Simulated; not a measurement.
**linear La chain under tension and compression**

The cell holds 1 atom: 1 La. Its edges and angles: a = 7.500 Å, b = 7.500 Å, c = 2.978 Å, α = 90.0°, β = 90.0°, γ = 90.0°. Vacuum lies along a and b. The structure's axis is c.

```xyz
1
Lattice="7.5000 0.0000 0.0000 0.0000 7.5000 0.0000 0.0000 0.0000 2.9783" Properties=species:S:1:pos:R:3
La    3.7500    3.7500    0.0000
```

```
method                           : DFT PBE, plane waves, PAW; relaxation of a chain's period (and 2 further levels or steps)
program                          : unnamed code
settings of one run              : cutoff 420 eV, 1×1×21 k-mesh, Fermi-Dirac occupations, smearing width 0.05 eV, collinear spin, starting moments 1 μB
cost                             : 11 runs, 6.8 min in all on 4 threads of Arm Neoverse V1, shared host (the runs of this entry)
notes                            : Values taken over the cell’s volume include its vacuum. The program’s warnings: seeded moment not kept. Spin-orbit coupling is left out. Spin-orbit coupling is left out, which matters for the bands of heavy atoms. No search over magnetic orders was made; another may lie lower. For the perfect chain only parallel moments were started; its antiparallel and spiral orders were not tested. The lead’s cell of one atom keeps the chain straight and evenly spaced; a zigzag or dimerised form may lie lower.
relaxed cell length              : 2.978 Å
conductance at period × 0.88     : 3.93 G₀
conductance at period × 1.0      : 4.00 G₀
conductance at period × 1.13     : 4.00 G₀
conductance at period × 1.3      : 2.86 G₀
absolute moment at period × 0.88 : 0.115 μB
absolute moment at period × 1.0  : 0 μB
absolute moment at period × 1.3  : 1.90 μB
```

The moment is 0.12 μB at the shortest period and 1.90 μB at the longest; it jumps by 1.99 μB between two neighbouring lengths, a change of magnetic state rather than a smooth growth. The conductance goes from 3.93 G₀ at the shortest period to 2.86 G₀ at the longest, while the magnetic state changes too.

[Logs are printed without paths, hosts, clocks, repeated set-up lines and the standing remarks that a program may print on its own settings, such as how far it seeks lower states.]

[Hosts, paths, dates, database ids (printed as entryN), source tags and the programs' standing remarks are cut or masked in the printed files.]
